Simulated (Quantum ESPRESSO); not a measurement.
# CsH (invented, zincblende type): band edges, effective masses and transport, part 3 of 5

How do electrons and holes move in CsH (invented, zincblende type)? Find the band edges, their curvature and the transport coefficients against doping.

Quantum ESPRESSO 7.5; DFT PBE, scalar-relativistic, plane waves, GBRV ultrasoft pseudopotentials.

So far, gap on the ground-state mesh (eV): step 2 (a first look on a coarse mesh) 2.78; step 3 (relaxing cell and atoms, occupations fixed, SCF threshold …) 2.88. The relaxed cell has a = 6.995 Å (conventional setting).

## 4. Ground state

The self-consistent density of the unstrained cell, on which its band runs build.

Contents of scf.in:

```
&control
   calculation = 'scf'
   prefix = 'x'
   outdir = './tmp'
   pseudo_dir = './pseudo'
   tprnfor = .true.
   tstress = .true.
/
&system
   ibrav = 0
   nat = 2
   ntyp = 2
   ecutwfc = 40.0
   ecutrho = 240.0
   occupations = 'fixed'
   nbnd = 7
/
&electrons
   conv_thr = 1.0d-12
   mixing_beta = 0.7
   electron_maxstep = 100
/
ATOMIC_SPECIES
 Cs    132.9055  Cs.upf
 H       1.0080  H.upf
CELL_PARAMETERS angstrom
     0.000000000    3.497397160    3.497397160
     3.497397160    0.000000000    3.497397160
     3.497397160    3.497397160    0.000000000
ATOMIC_POSITIONS crystal
 Cs     0.000000000   0.000000000   0.000000000
 H      0.250000000   0.250000000   0.250000000
K_POINTS automatic
 6 6 6 0 0 0
```

The run is started by

```bash
$ OMP_NUM_THREADS=1 mpirun -n 4 pw.x -nk 4 -in scf.in > scf.out
```

The program printed:

```text
[banner, memory and clock lines left out]
Program PWSCF v.7.5

     Message from routine setup:
     using ibrav=0 with symmetry is DISCOURAGED, use correct ibrav instead

     G-vector sticks info

     bravais-lattice index     =            0
     lattice parameter (alat)  =       9.3467  a.u.
     unit-cell volume          =     577.3796 (a.u.)^3
     number of atoms/cell      =            2
     number of atomic types    =            2
     number of electrons       =        10.00
     number of Kohn-Sham states=            7
     kinetic-energy cutoff     =      40.0000  Ry
     charge density cutoff     =     240.0000  Ry
     scf convergence threshold =      1.0E-12
     mixing beta               =       0.7000
     number of iterations used =            8  plain     mixing
     Exchange-correlation=  SLA  PW   PBX  PBC
                           (   1   4   3   4   0   0   0)

     celldm(1)=   9.346711  celldm(2)=   0.000000  celldm(3)=   0.000000
     celldm(4)=   0.000000  celldm(5)=   0.000000  celldm(6)=   0.000000

     crystal axes: (cart. coord. in units of alat)
               a(1) = (   0.000000   0.707107   0.707107 )
               a(2) = (   0.707107   0.000000   0.707107 )
               a(3) = (   0.707107   0.707107   0.000000 )

     reciprocal axes: (cart. coord. in units 2 pi/alat)
               b(1) = ( -0.707107  0.707107  0.707107 )
               b(2) = (  0.707107 -0.707107  0.707107 )
               b(3) = (  0.707107  0.707107 -0.707107 )

     PseudoPot. # 1 for Cs read from file:
     ./pseudo/Cs.upf
     Pseudo is Ultrasoft + core correction, Zval =  9.0
     Using radial grid of  905 points,  6 beta functions with:
                l(1) =   0
                l(2) =   0
                l(3) =   1
                l(4) =   1
                l(5) =   2
                l(6) =   2
     Q(r) pseudized with  6 coefficients,  rinner =    1.500   1.500   1.500
                                                       1.500   1.500

     PseudoPot. # 2 for H  read from file:
     ./pseudo/H.upf
     Pseudo is Ultrasoft, Zval =  1.0
     Using radial grid of  615 points,  2 beta functions with:
                l(1) =   0
                l(2) =   0
     Q(r) pseudized with  8 coefficients,  rinner =    0.700

     atomic species   valence    mass     pseudopotential
     Cs                9.00   132.90550     Cs( 1.00)
     H                 1.00     1.00800     H ( 1.00)

     24 Sym. Ops. (no inversion) found

   Cartesian axes

     site n.     atom                  positions (alat units)
         1        Cs     tau(   1) = (   0.0000000   0.0000000   0.0000000  )
         2        H      tau(   2) = (   0.3535534   0.3535534   0.3535534  )

     number of k points=    16
                       cart. coord. in units 2pi/alat
        k(    1) = (   0.0000000   0.0000000   0.0000000), wk =   0.0092593
        k(    2) = (   0.1178511   0.1178511  -0.1178511), wk =   0.0740741
        k(    3) = (   0.2357023   0.2357023  -0.2357023), wk =   0.0740741
        k(    4) = (  -0.3535534  -0.3535534   0.3535534), wk =   0.0370370
        k(    5) = (   0.2357023   0.0000000  -0.0000000), wk =   0.0555556
        k(    6) = (   0.3535534   0.1178511  -0.1178511), wk =   0.2222222
        k(    7) = (  -0.2357023  -0.4714045   0.4714045), wk =   0.2222222
        k(    8) = (  -0.1178511  -0.3535534   0.3535534), wk =   0.2222222
        k(    9) = (   0.0000000  -0.2357023   0.2357023), wk =   0.1111111
        k(   10) = (   0.4714045   0.0000000  -0.0000000), wk =   0.0555556
        k(   11) = (  -0.1178511  -0.5892557   0.5892557), wk =   0.2222222
        k(   12) = (  -0.0000000  -0.4714045   0.4714045), wk =   0.1111111
        k(   13) = (  -0.7071068   0.0000000   0.0000000), wk =   0.0277778
        k(   14) = (  -0.2357023  -0.4714045   0.7071068), wk =   0.2222222
        k(   15) = (  -0.1178511  -0.3535534   0.5892557), wk =   0.2222222
        k(   16) = (  -0.7071068   0.2357023   0.0000000), wk =   0.1111111

     Dense  grid:    36085 G-vectors     FFT dimensions: (  48,  48,  48)

     Smooth grid:    19795 G-vectors     FFT dimensions: (  40,  40,  40)

     Initial potential from superposition of free atoms

     starting charge       9.9606, renormalised to      10.0000
     Starting wfcs are   14 randomized atomic wfcs

     per-process dynamical memory:    28.4 Mb

     Self-consistent Calculation

     iteration #  1     ecut=    40.00 Ry     beta= 0.70
     Davidson diagonalization with overlap
     ethr =  1.00E-02,  avg # of iterations =  2.0

     total energy              =     -64.19188033 Ry
     estimated scf accuracy    <       0.21655232 Ry

     iteration #  2     ecut=    40.00 Ry     beta= 0.70
     Davidson diagonalization with overlap
     ethr =  2.17E-03,  avg # of iterations =  2.6

     total energy              =     -64.24380213 Ry
     estimated scf accuracy    <       0.01951757 Ry

     iteration #  3     ecut=    40.00 Ry     beta= 0.70
     Davidson diagonalization with overlap
     ethr =  1.95E-04,  avg # of iterations =  2.1

     total energy              =     -64.24751653 Ry
     estimated scf accuracy    <       0.00056049 Ry

     iteration #  4     ecut=    40.00 Ry     beta= 0.70
     Davidson diagonalization with overlap
     ethr =  5.60E-06,  avg # of iterations =  5.6

     total energy              =     -64.24763061 Ry
     estimated scf accuracy    <       0.00002827 Ry

     iteration #  5     ecut=    40.00 Ry     beta= 0.70
     Davidson diagonalization with overlap
     ethr =  2.83E-07,  avg # of iterations =  4.6

     total energy              =     -64.24764407 Ry
     estimated scf accuracy    <       0.00000115 Ry

     iteration #  6     ecut=    40.00 Ry     beta= 0.70
     Davidson diagonalization with overlap
     ethr =  1.15E-08,  avg # of iterations =  2.8

     total energy              =     -64.24764453 Ry
     estimated scf accuracy    <       0.00000002 Ry

     iteration #  7     ecut=    40.00 Ry     beta= 0.70
     Davidson diagonalization with overlap
     ethr =  2.09E-10,  avg # of iterations =  4.8

     total energy              =     -64.24764456 Ry
     estimated scf accuracy    <          7.7E-09 Ry

     iteration #  8     ecut=    40.00 Ry     beta= 0.70
     Davidson diagonalization with overlap
     ethr =  7.73E-11,  avg # of iterations =  2.7

     total energy              =     -64.24764456 Ry
     estimated scf accuracy    <          4.2E-10 Ry

     iteration #  9     ecut=    40.00 Ry     beta= 0.70
     Davidson diagonalization with overlap
     ethr =  4.21E-12,  avg # of iterations =  4.0

     total energy              =     -64.24764456 Ry
     estimated scf accuracy    <          9.3E-11 Ry

     iteration # 10     ecut=    40.00 Ry     beta= 0.70
     Davidson diagonalization with overlap
     ethr =  9.31E-13,  avg # of iterations =  2.4

     total energy              =     -64.24764456 Ry
     estimated scf accuracy    <          1.1E-11 Ry

     iteration # 11     ecut=    40.00 Ry     beta= 0.70
     Davidson diagonalization with overlap
     ethr =  1.12E-13,  avg # of iterations =  2.5

     End of self-consistent calculation

          k = 0.0000 0.0000 0.0000 (  2445 PWs)   bands (ev):

   -19.7003  -6.3744  -6.3744  -6.3744   0.3698   5.5807   6.5067

          k = 0.1179 0.1179-0.1179 (  2487 PWs)   bands (ev):

   -19.6940  -6.4794  -6.3864  -6.3864   0.6025   4.9637   6.6528

          k = 0.2357 0.2357-0.2357 (  2473 PWs)   bands (ev):

   -19.6813  -6.6747  -6.4100  -6.4100   0.9952   4.8103   6.5823

          k =-0.3536-0.3536 0.3536 (  2488 PWs)   bands (ev):

   -19.6749  -6.7662  -6.4217  -6.4217   1.1383   5.0597   6.4439

          k = 0.2357 0.0000-0.0000 (  2473 PWs)   bands (ev):

   -19.6919  -6.4804  -6.4069  -6.4069   0.6812   4.7994   6.7982

          k = 0.3536 0.1179-0.1179 (  2487 PWs)   bands (ev):

   -19.6813  -6.6229  -6.4391  -6.4347   1.0231   4.6245   6.2392

          k =-0.2357-0.4714 0.4714 (  2472 PWs)   bands (ev):

   -19.6728  -6.7282  -6.4824  -6.4421   1.2341   5.0028   5.8138

          k =-0.1179-0.3536 0.3536 (  2461 PWs)   bands (ev):

   -19.6750  -6.6986  -6.4946  -6.4220   1.1883   4.9629   5.8730

          k = 0.0000-0.2357 0.2357 (  2485 PWs)   bands (ev):

   -19.6855  -6.5760  -6.4475  -6.3940   0.8916   4.7313   6.3922

          k = 0.4714 0.0000-0.0000 (  2465 PWs)   bands (ev):

   -19.6750  -6.6701  -6.4707  -6.4707   1.2068   4.3804   5.9235

          k =-0.1179-0.5893 0.5893 (  2458 PWs)   bands (ev):

   -19.6687  -6.7148  -6.5306  -6.4823   1.3605   4.5569   5.7044

          k =-0.0000-0.4714 0.4714 (  2460 PWs)   bands (ev):

   -19.6686  -6.6626  -6.6121  -6.4582   1.3686   5.0891   5.4560

          k =-0.7071 0.0000 0.0000 (  2466 PWs)   bands (ev):

   -19.6666  -6.7556  -6.5021  -6.5021   1.3902   4.3019   5.7610

          k =-0.2357-0.4714 0.7071 (  2461 PWs)   bands (ev):

   -19.6729  -6.6745  -6.5263  -6.4537   1.2654   4.7649   5.7041

          k =-0.1179-0.3536 0.5893 (  2470 PWs)   bands (ev):

   -19.6687  -6.6841  -6.5755  -6.4735   1.3693   5.1182   5.4624

          k =-0.7071 0.2357 0.0000 (  2450 PWs)   bands (ev):

   -19.6666  -6.6990  -6.5638  -6.5060   1.4185   4.7345   5.7054

     highest occupied, lowest unoccupied level (ev):     1.4185    4.3019

!    total energy              =     -64.24764456 Ry
     estimated scf accuracy    <          5.7E-15 Ry

     The total energy is the sum of the following terms:
     one-electron contribution =     -12.32242119 Ry
     hartree contribution      =       8.54255274 Ry
     xc contribution           =     -30.93333179 Ry
     ewald contribution        =     -29.53444433 Ry

     convergence has been achieved in  11 iterations

     Forces acting on atoms (cartesian axes, Ry/au):

     atom    1 type  1   force =    -0.00000000   -0.00000000   -0.00000000
     atom    2 type  2   force =    -0.00000000    0.00000000    0.00000000

     Total force =     0.000000     Total SCF correction =     0.000000

     Computing stress (Cartesian axis) and pressure

          total   stress  (Ry/bohr**3)                   (kbar)     P=       -0.00
  -0.00000002   0.00000000   0.00000000           -0.00        0.00        0.00
   0.00000000  -0.00000002   0.00000000            0.00       -0.00        0.00
   0.00000000   0.00000000  -0.00000002            0.00        0.00       -0.00

     XML data file, charge density, pseudopotentials, collected wavefunctions
```

Run time: 3.8 s. Hardware: 4 MPI ranks of Arm Neoverse V1, shared host; peak memory 0.09 GiB; 15 s of CPU time.

At this level the gap is 2.88 eV on the k-mesh of the self-consistent run, which can miss the band edges.

## 5. Bands over the whole zone

Transport needs the bands over the whole zone. They are solved at fixed density on 16×16×16 points, with empty bands.

Contents of nscf.in:

```
&control
  verbosity = 'high'
   calculation = 'nscf'
   prefix = 'x'
   outdir = './tmp'
   pseudo_dir = './pseudo'
/
&system
  nbnd = 13
   ibrav = 0
   nat = 2
   ntyp = 2
   ecutwfc = 40.0
   ecutrho = 240.0
   occupations = 'fixed'
/
&electrons
  diago_full_acc = .true.
  diago_thr_init = 1.0d-9
   conv_thr = 1.0d-12
   mixing_beta = 0.7
   electron_maxstep = 100
/
ATOMIC_SPECIES
 Cs    132.9055  Cs.upf
 H       1.0080  H.upf
CELL_PARAMETERS angstrom
     0.000000000    3.497397160    3.497397160
     3.497397160    0.000000000    3.497397160
     3.497397160    3.497397160    0.000000000
ATOMIC_POSITIONS crystal
 Cs     0.000000000   0.000000000   0.000000000
 H      0.250000000   0.250000000   0.250000000
K_POINTS automatic
 16 16 16 0 0 0
```

The run is started by

```bash
$ OMP_NUM_THREADS=1 mpirun -n 4 pw.x -nk 4 -in nscf.in > nscf.out
```

The program printed:

```text
[banner, memory and clock lines left out]
Program PWSCF v.7.5

     Atomic positions and unit cell read from directory:
     ./tmp/x.save/

     Message from routine setup:
     using ibrav=0 with symmetry is DISCOURAGED, use correct ibrav instead

     G-vector sticks info

     bravais-lattice index     =            0
     lattice parameter (alat)  =       9.3467  a.u.
     unit-cell volume          =     577.3796 (a.u.)^3
     number of atoms/cell      =            2
     number of atomic types    =            2
     number of electrons       =        10.00
     number of Kohn-Sham states=           13
     kinetic-energy cutoff     =      40.0000  Ry
     charge density cutoff     =     240.0000  Ry
     Exchange-correlation=  SLA  PW   PBX  PBC
                           (   1   4   3   4   0   0   0)

     celldm(1)=   9.346711  celldm(2)=   0.000000  celldm(3)=   0.000000
     celldm(4)=   0.000000  celldm(5)=   0.000000  celldm(6)=   0.000000

     crystal axes: (cart. coord. in units of alat)
               a(1) = (   0.000000   0.707107   0.707107 )
               a(2) = (   0.707107   0.000000   0.707107 )
               a(3) = (   0.707107   0.707107   0.000000 )

     reciprocal axes: (cart. coord. in units 2 pi/alat)
               b(1) = ( -0.707107  0.707107  0.707107 )
               b(2) = (  0.707107 -0.707107  0.707107 )
               b(3) = (  0.707107  0.707107 -0.707107 )

     PseudoPot. # 1 for Cs read from file:
     ./pseudo/Cs.upf
     Pseudo is Ultrasoft + core correction, Zval =  9.0
     Using radial grid of  905 points,  6 beta functions with:
                l(1) =   0
                l(2) =   0
                l(3) =   1
                l(4) =   1
                l(5) =   2
                l(6) =   2
     Q(r) pseudized with  6 coefficients,  rinner =    1.500   1.500   1.500
                                                       1.500   1.500

     PseudoPot. # 2 for H  read from file:
     ./pseudo/H.upf
     Pseudo is Ultrasoft, Zval =  1.0
     Using radial grid of  615 points,  2 beta functions with:
                l(1) =   0
                l(2) =   0
     Q(r) pseudized with  8 coefficients,  rinner =    0.700

     atomic species   valence    mass     pseudopotential
     Cs                9.00   132.90550     Cs( 1.00)
     H                 1.00     1.00800     H ( 1.00)

     24 Sym. Ops. (no inversion) found

   Cartesian axes

     site n.     atom                  positions (alat units)
         1        Cs     tau(   1) = (   0.0000000   0.0000000   0.0000000  )
         2        H      tau(   2) = (   0.3535534   0.3535534   0.3535534  )

   Crystallographic axes

     site n.     atom                  positions (cryst. coord.)
         1        Cs     tau(   1) = (  0.0000000  0.0000000  0.0000000  )
         2        H      tau(   2) = (  0.2500000  0.2500000  0.2500000  )

     number of k points=   145
                       cart. coord. in units 2pi/alat
        k(    1) = (   0.0000000   0.0000000   0.0000000), wk =   0.0004883
        k(    2) = (   0.0441942   0.0441942  -0.0441942), wk =   0.0039062
        k(    3) = (   0.0883883   0.0883883  -0.0883883), wk =   0.0039062
        k(    4) = (   0.1325825   0.1325825  -0.1325825), wk =   0.0039062
        k(    5) = (   0.1767767   0.1767767  -0.1767767), wk =   0.0039062
        k(    6) = (   0.2209709   0.2209709  -0.2209709), wk =   0.0039062
        [...]

                       cryst. coord.
        k(    1) = (   0.0000000   0.0000000   0.0000000), wk =   0.0004883
        k(    2) = (   0.0000000   0.0000000   0.0625000), wk =   0.0039062
        k(    3) = (   0.0000000   0.0000000   0.1250000), wk =   0.0039062
        k(    4) = (  -0.0000000  -0.0000000   0.1875000), wk =   0.0039062
        k(    5) = (   0.0000000   0.0000000   0.2500000), wk =   0.0039062
        k(    6) = (   0.0000000   0.0000000   0.3125000), wk =   0.0039062
        [...]

     Dense  grid:    36085 G-vectors     FFT dimensions: (  48,  48,  48)

     Smooth grid:    19795 G-vectors     FFT dimensions: (  40,  40,  40)

     Dynamical RAM for                 wfc:       0.49 MB

     Dynamical RAM for     wfc (w. buffer):       0.49 MB

     Dynamical RAM for           str. fact:       1.10 MB

     Dynamical RAM for           local pot:       0.00 MB

     Dynamical RAM for          nlocal pot:       0.75 MB

     Dynamical RAM for                qrad:       2.49 MB

     Dynamical RAM for          rho,v,vnew:       4.18 MB

     Dynamical RAM for           G-vectors:       2.22 MB

     Dynamical RAM for          h,s,v(r/c):       0.03 MB

     Dynamical RAM for          <psi|beta>:       0.00 MB

     Dynamical RAM for                 psi:       0.98 MB

     Dynamical RAM for                hpsi:       0.98 MB

     Dynamical RAM for                spsi:       0.98 MB

     Dynamical RAM for      wfcinit/wfcrot:       0.98 MB

     Dynamical RAM for           addusdens:      26.15 MB

     The potential is recalculated from file :
     ./tmp/x.save/charge-density

     Starting wfcs are   14 randomized atomic wfcs

     Band Structure Calculation
     Davidson diagonalization with overlap

     Computing kpt #:     1  of    37 on this pool

     Computing kpt #:     2  of    37 on this pool

     Computing kpt #:     3  of    37 on this pool

     Computing kpt #:     4  of    37 on this pool

     Computing kpt #:     5  of    37 on this pool

     Computing kpt #:     6  of    37 on this pool

     Computing kpt #:     7  of    37 on this pool

     Computing kpt #:     8  of    37 on this pool

     Computing kpt #:     9  of    37 on this pool

     Computing kpt #:    10  of    37 on this pool

     Computing kpt #:    11  of    37 on this pool

     Computing kpt #:    12  of    37 on this pool

     Computing kpt #:    13  of    37 on this pool

     Computing kpt #:    14  of    37 on this pool

     Computing kpt #:    15  of    37 on this pool

     Computing kpt #:    16  of    37 on this pool

[...]
Computing kpt #:    30  of    37 on this pool

     Computing kpt #:    31  of    37 on this pool

     Computing kpt #:    32  of    37 on this pool

     Computing kpt #:    33  of    37 on this pool

     Computing kpt #:    34  of    37 on this pool

     Computing kpt #:    35  of    37 on this pool

     Computing kpt #:    36  of    37 on this pool

     Computing kpt #:    37  of    37 on this pool

     ethr =  1.00E-09,  avg # of iterations = 59.0

     End of band structure calculation

          k = 0.0000 0.0000 0.0000 (  2445 PWs)   bands (ev):

   -19.7003  -6.3744  -6.3744  -6.3744   0.3698   5.5807   6.5067   6.5067
     6.5067   8.0580   8.0580  11.0972  11.0972

          k = 0.0442 0.0442-0.0442 (  2451 PWs)   bands (ev):

   -19.6993  -6.3908  -6.3763  -6.3763   0.4064   5.4077   6.5342   6.5342
     6.7365   8.0050   8.0050  10.8703  11.2361

          k = 0.0884 0.0884-0.0884 (  2493 PWs)   bands (ev):

   -19.6966  -6.4366  -6.3815  -6.3815   0.5083   5.1235   6.6036   6.6036
     7.1734   7.8924   7.8924  10.5318  11.6171

          k = 0.1326 0.1326-0.1326 (  2487 PWs)   bands (ev):

   -19.6925  -6.5032  -6.3892  -6.3892   0.6543   4.8998   6.6709   6.6709
     7.5866   7.8259   7.8259  10.3427  12.1714

     [... levels at further points cut ...]
          k =-0.7071 0.3536 0.0000 (  2468 PWs)   bands (ev):

   -19.6666  -6.6595  -6.6050  -6.5072   1.4281   4.9685   5.6869   6.5583
     9.1999   9.3837   9.3876   9.5343  11.2019

     highest occupied, lowest unoccupied level (ev):     1.4281    4.3019

     XML data file, pseudopotentials, collected wavefunctions
```

Wall time 30 s (4 MPI ranks); peak memory 0.08 GiB.

Numbers from this step:

- gap on the band mesh: 2.874 eV

(Part 3 of 5 ends here.)

[Launcher and loader lines and one remark on files are left out of these logs.]

[Logs are printed without paths, hosts, clocks, repeated set-up lines and the standing remarks that a program may print on its own settings, such as how far it seeks lower states.]

[Hosts, paths, dates, database ids (printed as entryN), source tags and the programs' standing remarks are cut or masked in the printed files.]
